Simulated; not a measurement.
# Phonon-limited resistivity of VSe2 (P-3m1), part 2 of 3

How good a conductor is VSe2 (P-3m1) when only phonons scatter, and how much computing does the answer need?

DFT PBEsol, scalar-relativistic, plane waves, PAW.

So far. Step 2 (Relaxation): The largest force is now 5.8e-4 eV/Å and the largest stress component 0.048 GPa. Step 3 (Tight relaxation): The largest force is now 2.0e-4 eV/Å and the largest stress component 0.0013 GPa, small enough for phonons. The relaxed cell has a = 3.274, c = 6.150 Å (conventional setting).

## (4) Phonons: q 2×2×1, k 6×6×3

Couplings are defined for a stable lattice alone, so phonons come first.

The input, input.yaml:

```yaml
crystal:
  lattice:
    - [3.2743718804, 0.0, 0.0]
    - [-1.6371859402, 2.8356892299, 0.0]
    - [0.0, 0.0, 6.1500896803]
  atoms:
    - { symbol: V, position: [0.0, 0.0, 0.0] }
    - { symbol: Se, position: [0.3333333333, 0.6666666667, 0.2553785377] }
    - { symbol: Se, position: [0.6666666667, 0.3333333333, 0.7446214623] }
kpoints:
  mp_grid: { grid: [6, 6, 3] }
hamiltonian:
  xc: pbesol
scf:
  occupations: { method: methfessel_paxton, width: 0.2 }
output:
  eigenvalues: true
phonons:
  method: dfpt
  qmesh: [2, 2, 1]
  temperatures: { t_max: 1000, t_step: 50 }
  qpath:
    path:
      - [[0.0, 0.0, 0.0], [0.5, 0.0, 0.0], [0.33333333, 0.33333333, 0.0], [0.0, 0.0, 0.0], [0.0, 0.0, 0.5], [0.5, 0.0, 0.5], [0.33333333, 0.33333333, 0.5], [0.0, 0.0, 0.5]]
      - [[0.5, 0.0, 0.5], [0.5, 0.0, 0.0]]
      - [[0.33333333, 0.33333333, 0.5], [0.33333333, 0.33333333, 0.0]]
    npoints: 10
```

Run with:

```bash
$ dft run input.yaml --threads 4 --pin off --max-ram 10240MiB --backend cpu --events-out ev --progress --plain --runs-dir out
```

Numbers of over 12 decimals in the logs are rounded to 6 here.

Log:

```text
[...]
Crystal: 3 atoms, lattice volume = 57.104 Å³
Basis set: ecut = 420 eV, 1149 PW (Γ), exchange–correlation on 48×48×90 points (8 copies of the dense FFT grid, shifted against one another)
Bands: 27, of which v1, the nominal top of the filled ones, is band 23 counted from 1 (22 counted from 0)
Symmetry: 12 space group operations
k-points: 17 of 108
[...]
SCF iter   1: F=—  HF=-13735.891759 eV  |F-HF|=—  |Δ(HF+E_count)|=         —  Δρ=5.61e-3  dr2=1.61e-2  ethr=1.77e-3  ⟨swp⟩=4.6  Hψ=1596  notcnv=0
[...]
SCF iter  10: F=-13735.889367 eV  HF=-13735.889367 eV  |F-HF|=1.82e-12  |Δ(HF+E_count)|=    0.00e0  S|Δr|=    0.00e0  Δρ=3.11e-8  dr2=6.64e-13  ethr=1.00e-12  ⟨swp⟩=5.0  Hψ=1740  notcnv=0
SCF 1 converged in 10 iterations: F = -13735.889367 eV  dr2 = 6.64e-13
[...]
phonons: the bands overlap, so this run is a metal and interpolates without the dipole-dipole term. If the crystal is really an insulator or semiconductor, its LO-TO splitting is missing
NSCF: frozen V_eff on 17 k-points
[...]
DFPT response loops at q = (0, 0, 0) (fractional): preconditioner auto → Kerker (q_TF=auto, 2.622 Å⁻¹) (partly filled bands, converged f_vac=0.026); β = 1.00, the filter's whole step (`scf.mixing.beta` (0.50) is not read by the response loops under this deck's `scf.mixing.preconditioner`; to damp them name `kerker` or `kerker_dos`, under which they read `scf.mixing.beta`, and type it under 1.00, their step now; both keys bind the ground state too); Broyden in place of MSR1
[...]
SCF converged after 10 iterations
Stability not checked: this state was not tested for a lower state beside it, because cold or Methfessel-Paxton smearing, or corrected tetrahedra, fill the levels in a way that the test cannot read (fill_not_monotonic; see scf.lower_state_search)
Free energy (F): -13735.889367 eV
[...]
Internal energy: -13735.878120 eV  (E = F + TS)
E sigma→0 (E₀):  -13735.886555 eV
Entropy (-TS):   -0.011247 eV (-3.749 meV/atom)
Fermi energy:    11.509264 eV
[...]
--- Band table (eV; the first three rows and the last of 17) ---
  k-point 0: bands = [... 19 lower, 10.9563, 11.1362, 11.4160, 11.4160, 12.5691, 12.5691, 14.8455, 14.8455]
  k-point 1: bands = [... 19 lower, 9.2118, 11.4105, 11.4105, 11.9370, 12.4283, 12.4283, 15.0480, 15.0480]
  k-point 2: bands = [... 19 lower, 9.6782, 10.8000, 10.9600, 11.1323, 12.2130, 12.7412, 14.1205, 14.7108]
  k-point 16: bands = [... 19 lower, 7.7870, 8.7110, 8.7110, 12.2316, 12.2316, 12.3788, 14.3087, 14.3087]
--- Phonons (Γ-DFPT): 4 representative perturbations + reference (Σ response iterations 13) ---
  ASR residual: 1.693e-5 → 0.000e0 eV/Å²; symmetrization residual: 5.508e-6 eV/Å²
  ASR residual per site (eV/Å²): 1.69e-5 3.49e-6 3.49e-6
  Γ frequencies (cm⁻¹): 0.00 0.00 0.00 148.05 148.05 211.78 211.78 217.99 369.93
--- Phonons (arbitrary-q DFPT): 2 irreducible q on the 2×2×1 mesh ---
  q = [0.0000, 0.0000, 0.0000] (star 1, of the zone-centre solve; hermiticity 5.68e-7, symmetrization 2.23e-12): -0.00 -0.00 0.00 148.05 148.05 211.78 211.78 217.99 369.93
  q = [0.0000, -0.5000, 0.0000] (star 3, 6 solved perturbations on 34 of 108 k-point pairs; hermiticity 1.19e-6, symmetrization 7.69e-14): 127.97 129.05 140.72 157.09 180.02 187.52 207.63 250.66 293.83
  sum rule: each row above includes the acoustic sum rule's correction from the zone centre's row sums; it moved no ω² by more than (0.30 cm⁻¹)²
  mesh force constants: q→R imaginary residual 1.75e-17; ASR residual 1.693e-5 → 0.000e0 eV/Å²; symmetrization residual 1.421e-14 eV/Å²
  interpolated dispersion: 93 rows × 9 modes
  density of states and harmonic sums: on the 22×22×10 q-mesh, interpolated from the force constants of a 2×2×1 supercell (no non-analytic term)
  largest difference from the sums on the solved wave vectors: F 1.47e-1 eV, S 2.12e-4 and C_V 6.46e-5 eV/K
  zero-point energy: 0.101096 eV/cell   skipped modes (ω ≤ 0): 3   left out of the sums: 6.89e-5 of the cell's modes: C_V's classical limit lies that fraction below 3 k_B per atom; for a crystal, a wire or a layer, F and S can be off by more, and a phonons.interpolated_qmesh denser along its periods is the remedy for the sampling
```

It took 14 s on 4 threads of Arm Neoverse V2, shared host; peak memory 0.56 GiB; 50 s of CPU time.

In the SCF lines HF is the Harris–Foulkes energy and dr2 the Hartree energy of the density residual, in eV; the loop may stop once dr2 is under the threshold and the program's other checks hold. Hψ counts applications of the Hamiltonian.

Numbers from this step:

```yaml
zero_point_energy: 0.1011 eV/cell
share_of_imaginary_modes_in_the_plain_interpolation_between_solved_wavevectors: 0
highest_frequency_solved_or_plainly_interpolated: 374.9 cm⁻¹
debye_temperature_second_moment: 357 K
```

Solved on the 2×2×1 mesh alone; all other wavevectors are interpolated, and an axis with one point has no dispersion of its own. The phonon branches at the labelled points (cm⁻¹):

```csv
point,branch 1,branch 2,branch 3,branch 4,branch 5,branch 6,branch 7,branch 8,branch 9
Γ,0,0,0,148,148,212,212,218,370
halfway,77,97,131,146,171,186,199,250,328
M,128,129,141,157,180,188,208,251,294
halfway,126,139,140,164,169,198,218,250,282
K,128,138,138,179,179,182,246,246,260
halfway,84,118,135,151,171,180,204,254,317
Γ,0,0,0,148,148,212,212,218,370
halfway,50,50,65,133,133,203,216,216,372
A,88,88,102,105,105,183,219,219,375
halfway,107,112,126,131,169,176,202,245,332
L,129,139,145,152,183,185,196,254,295
halfway,125,138,142,169,172,190,217,251,282
H,131,134,134,179,184,184,245,245,260
halfway,106,124,126,146,173,175,203,249,320
A,88,88,102,105,105,183,219,219,375
jump to L,129,139,145,152,183,185,196,254,295
halfway,130,132,144,152,182,189,200,252,294
M,128,129,141,157,180,188,208,251,294
jump to H,131,134,134,179,184,184,245,245,260
halfway,130,136,136,180,181,181,245,245,260
K,128,138,138,179,179,182,246,246,260
```

The phonon branches as a text plot (rows in cm⁻¹):

```
    367 |**                  ********                  ***
    351 |  *                *        **               *
    336 |   *              *           *             *
    320 |    *            *                         *
    305 |     **         *              **         *
    289 |       ****    *                 ****    *       ***
    273 |           *  *                      *  *
    258 |    ******  ******             ****** *****      *******
    242 |  **      ****    **         **      **    ***      ****
    227 |**         *  *     **    ***        * **     ***
    211 |****   ****    *********** ***     **    ** ****   *
    195 | ** ********  **   **   **    ********     *     ***
    180 |   ******  ***  ***       ********** ******* ***********
    164 |  **    ****  ******         **    **   **  *
    148 |********   * ***********    *   *****   **** *   ***
    133 |      ************      *  *  *****************  *******
    117 |   ****       ** **      * ****     *   ********
    102 |     *          * **     ******            ******
     86 |  ***            *        **                  ***
     70 |  *               ***   **
     55 | * *               **   *
     39 | **                 ** *
     23 |**                   * *
      8 |*                     *
         Γ       M   K         Γ   A       L    H       A|L M|H K
```

Lowest modes at the softest wavevector of the mesh. Modes at q = (0.500, 0.000, 0.000), with each element's share of the kinetic energy:

```csv
mode,frequency (cm⁻¹),V %,Se %
1,128.0,26,74
2,129.1,16,84
3,140.7,42,58
4,157.1,0,100
5,180.0,84,16
6,187.5,0,100
```

Displacements in mode 1 (128.0 cm⁻¹), the largest set to 1, in the home cell:
```
V1   0.65  0.38  0.95
Se2  0.51  0.30  1.00
Se3 -0.51 -0.30 -1.00
```

Displacements in mode 6 (187.5 cm⁻¹), the largest set to 1, in the home cell:
```
V1   0.00  0.00  0.00
Se2 -0.07 -0.04  1.00
Se3 -0.07 -0.04  1.00
```

Among the solved wavevectors the lowest mode, translations apart, is 128 cm⁻¹, so these are real on this k mesh.

## (5) Resistivity: q 2×2×1, k 6×6×3, scattering 8×8×8

The cheapest meshes give a first estimate and the cost of a run.

input.yaml: that of step 4 with these lines changed.

```diff
@@ -27 +27,6 @@
     npoints: 10
+  electrical_resistivity:
+    mesh: [8, 8, 8]
+    temperatures: [20.0, 50.0, 77.0, 100.0, 150.0, 200.0, 300.0, 400.0, 600.0, 800.0]
+  superconductivity: { mesh: [8, 8, 8], eliashberg_equations: false }
+  electron_occupations: "off"
```

Log:

```text
[...]
Crystal: 3 atoms, lattice volume = 57.104 Å³
Basis set: ecut = 420 eV, 1149 PW (Γ), exchange–correlation on 48×48×90 points (8 copies of the dense FFT grid, shifted against one another)
Bands: 27, of which v1, the nominal top of the filled ones, is band 23 counted from 1 (22 counted from 0)
Symmetry: 12 space group operations
k-points: 17 of 108
[...]
SCF iter   1: F=—  HF=-13735.891759 eV  |F-HF|=—  |Δ(HF+E_count)|=         —  Δρ=5.61e-3  dr2=1.61e-2  ethr=1.77e-3  ⟨swp⟩=4.6  Hψ=1596  notcnv=0
[...]
SCF iter  10: F=-13735.889367 eV  HF=-13735.889367 eV  |F-HF|=1.82e-12  |Δ(HF+E_count)|=    0.00e0  S|Δr|=    0.00e0  Δρ=3.11e-8  dr2=6.64e-13  ethr=1.00e-12  ⟨swp⟩=5.0  Hψ=1740  notcnv=0
SCF 1 converged in 10 iterations: F = -13735.889367 eV  dr2 = 6.64e-13
[...]
SCF iter   1: F=—  HF=-13735.891759 eV  |F-HF|=—  |Δ(HF+E_count)|=         —  Δρ=5.61e-3  dr2=1.61e-2  ethr=1.77e-3  ⟨swp⟩=4.6  Hψ=1596  notcnv=0
[...]
SCF iter  10: F=-13735.889367 eV  HF=-13735.889367 eV  |F-HF|=0.00e0  |Δ(HF+E_count)|=    0.00e0  S|Δr|=    0.00e0  Δρ=3.00e-8  dr2=6.43e-13  ethr=1.00e-12  ⟨swp⟩=2.0  Hψ=913  notcnv=0
SCF 2 converged in 10 iterations: F = -13735.889367 eV  dr2 = 6.43e-13
[...]
SCF converged after 10 iterations
[...]
Free energy (F): -13735.889367 eV
[...]
Internal energy: -13735.878120 eV  (E = F + TS)
E sigma→0 (E₀):  -13735.886555 eV
Entropy (-TS):   -0.011247 eV (-3.749 meV/atom)
Fermi energy:    11.509264 eV
[...]
--- Band table (eV; the first three rows and the last of 17) ---
  k-point 0: bands = [... 19 lower, 10.9563, 11.1362, 11.4160, 11.4160, 12.5691, 12.5691, 14.8455, 14.8455]
  k-point 1: bands = [... 19 lower, 9.2118, 11.4105, 11.4105, 11.9370, 12.4283, 12.4283, 15.0480, 15.0480]
  k-point 2: bands = [... 19 lower, 9.6782, 10.8000, 10.9600, 11.1323, 12.2130, 12.7412, 14.1205, 14.7108]
  k-point 16: bands = [... 19 lower, 7.7870, 8.7110, 8.7110, 12.2316, 12.2316, 12.3788, 14.3087, 14.3087]
[...]
ASR residual: 1.431e-5 → 0.000e0 eV/Å²; symmetrization residual: 1.499e-7 eV/Å²
  ASR residual per site (eV/Å²): 1.43e-5 1.89e-6 1.89e-6
  Γ frequencies (cm⁻¹): 0.00 0.00 0.00 148.05 148.05 211.78 211.78 217.99 369.93
--- Phonons (arbitrary-q DFPT): 2 irreducible q on the 2×2×1 mesh ---
[...]
interpolated dispersion: 93 rows × 9 modes
[...]
--- Electrical resistivity: potentials and phonons of a 2×2×1 supercell ---
  scattering by harmonic phonons alone, with no dipole-dipole term; scattering by other electrons, impurities, surfaces and spin disorder is left out, and so is spin–orbit coupling
  the resistivity is that of a variational response, whose dependence on the energy is improved iteratively
  at the Fermi level of each mesh (of a tensor a third of its trace):
           mesh   spin    states/(eV spin)  plasma energy (eV)         λ      λ_tr    ħω_log (meV)
          8×8×8                     1.1928              3.3926    0.6216    0.8338          20.365
          4×4×4                     2.8961              2.3084    0.5010    0.9656          19.172
  resistivity on the deck's mesh, µΩ·cm:
     T (K)       trace/3  mesh converged            xx            yy            zz    lowest order   relaxation time
     20.00     2.0250e-2              no     1.2848e-2     1.2848e-2     3.5054e-2       4.9954e-2         2.4822e-2
     50.00      2.1818e0              no      1.6709e0      1.6709e0      3.2035e0        3.5650e0          2.1410e0
     77.00      8.6959e0              no      7.0793e0      7.0793e0      1.1929e1        1.1336e1          8.0298e0
    100.00      1.6213e1              no      1.3410e1      1.3410e1      2.1819e1        1.9330e1          1.4640e1
    150.00      3.3969e1              no      2.8157e1      2.8157e1      4.5593e1        3.7632e1          3.0165e1
    200.00      5.1603e1              no      4.2552e1      4.2552e1      6.9705e1        5.5959e1          4.5643e1
    300.00      8.5989e1              no      7.0276e1      7.0276e1      1.1742e2        9.2161e1          7.6005e1
    400.00      1.1962e2              no      9.7066e1      9.7066e1      1.6473e2        1.2792e2          1.0582e2
    600.00      1.8546e2              no      1.4864e2      1.4864e2      2.5909e2        1.9869e2          1.6426e2
    800.00      2.4982e2              no      1.9797e2      1.9797e2      3.5352e2        2.6912e2          2.2135e2
  mean free path at 20 K (of a tensor a third of its trace): 11134 nm by what each carries, 8758 by the Fermi surface alone
  Hall coefficient in a weak field at 20 K (a third of the trace): -1.038e-11 m³/C (how far it moves between the two finest meshes is not known); by each state's relaxation time: -6.413e-11 m³/C; by a constant relaxation time: 1.462e-10 m³/C
[...]
the resistivity times a path that all electrons share, by the Fermi surface of the deck's mesh alone (a third of the trace): 1.637e-15 Ω·m²
  not converged in the mesh (λ; λ_tr; the resistivity at 20 K by 82.28 %; the resistivity at 50 K by 112.41 %; the resistivity at 77 K by 122.22 %; the resistivity at 100 K by 128.25 %; the resistivity at 150 K by 120.30 %; the resistivity at 200 K by 101.16 %; the resistivity at 300 K by 73.81 %; the resistivity at 400 K by 56.41 %; the resistivity at 600 K by 38.69 %; the resistivity at 800 K by 27.55 %): between n [...]
  vibrations of 4 cells: unjudged by the run; compare a larger repeat
  the changes of the potential over all sites missed a rigid shift's by 0.00 % (the site terms' by 0.06 %)
  between the force constants' wavevectors the phonons are obtained by Fourier interpolation alone: phonons.electron_occupations is off
--- Superconductivity: potentials and phonons of a 2×2×1 supercell ---
  pairing by harmonic phonons, in the closed forms alone; spin fluctuations are left out, and so is spin–orbit coupling
           mesh         λ    ħω_log (meV)  μ* declared at (meV)
          8×8×8    0.6216          20.365               22.529
          4×4×4    0.5010          19.172               21.215
  λ by the species' shares of the modes' patterns: V 0.2322, Se 0.3894
  transition temperature on the deck's mesh (K), isotropic and anisotropic, restricted to the Fermi surface (FSR) and over the full bandwidth (FBW), and the last with the density of states resolved in a narrower window:
        μ*   McMillan   Allen–Dynes      iso. FSR      iso. FBW    aniso. FSR    aniso. FBW  narrow window
      0.08      7.251         7.484             -             -             -             -              -
      0.10      6.000         6.175             -             -             -             -              -
      0.12      4.852         4.982             -             -             -             -              -
      0.13      4.319         4.430             -             -             -             -              -
      0.14      3.817         3.911             -             -             -             -              -
      0.16      2.904         2.971             -             -             -             -              -
      0.20      1.474         1.503             -             -             -             -              -
  not judged without the Eliashberg equations: between neighbouring meshes, the two finest first, λ moves by 19.40 %
  vibrations of 4 cells: unjudged by the run; compare a larger repeat
[...]
```

It took 44 s on 4 threads; peak memory 0.68 GiB; 2.4 min of CPU time.

This step gave:

- resistivity at 300 K: 85.99 μΩ cm, mean of the axes
- coupling constant λ: 0.6216
- density of states at the Fermi level: 1.193 states/eV a spin and cell
- log mean phonon energy ħω_log: 20.36 meV
- transport coupling constant λ_tr: 0.9325, 0.9325, 0.6363 (xx, yy, zz)
- Drude plasma energy: 3.774, 3.774, 2.458 eV (xx, yy, zz)
- resistivity times mean free path: 12.43, 12.43, 24.26 × 10⁻¹⁶ Ω m² (xx, yy, zz)
- second-moment phonon energy ħω₂: 22.53 meV

The Eliashberg function α²F has structure finer than the step of the table below, so its rows give means over 2 meV, whole bins alone (the curve runs from 0.182 to 46.3 meV). Peaks (meV: height): α²F 16.9: 0.735, 21.6: 0.632, 22.7: 0.487, 25.2: 0.888, 31.4: 0.924, 36.1: 0.202; α²F tr 16.9: 0.923, 21.6: 0.770, 22.7: 0.796, 25.2: 1.28, 31.4: 1.27, 36.1: 0.247.

The Eliashberg function α²F by phonon energy; means over each step:

```csv
phonon energy (meV),α²F,α²F tr
2,2.3e-5,0
4,5.0e-4,2.0e-4
6,0.00269,0.00152
8,0.00801,0.00701
10,0.0231,0.0277
12,0.0618,0.0882
14,0.157,0.227
16,0.508,0.690
18,0.411,0.492
20,0.132,0.164
22,0.430,0.606
24,0.257,0.371
26,0.375,0.484
28,0.103,0.101
30,0.209,0.367
32,0.275,0.400
34,0.0492,0.0488
36,0.145,0.174
38,0.0691,0.0868
40,0.0374,0.0493
42,0.0304,0.0417
44,0.0290,0.0416
```

By its own test the run is not converged in the mesh. λ = 0.622 and 86.0 μΩ cm at 300 K. The run's own test puts 74 % between its two finest meshes on the component of the resistivity at 300 K that moves most, so it is not converged. By the run's own test λ moves by 19 % between its two finest scattering meshes.

(Part 2 of 3 ends here.)

[Logs are printed without paths, hosts, clocks, repeated set-up lines and the standing remarks that a program may print on its own settings, such as how far it seeks lower states.]

[Hosts, paths, dates, database ids (printed as entryN), source tags and the programs' standing remarks are cut or masked in the printed files.]
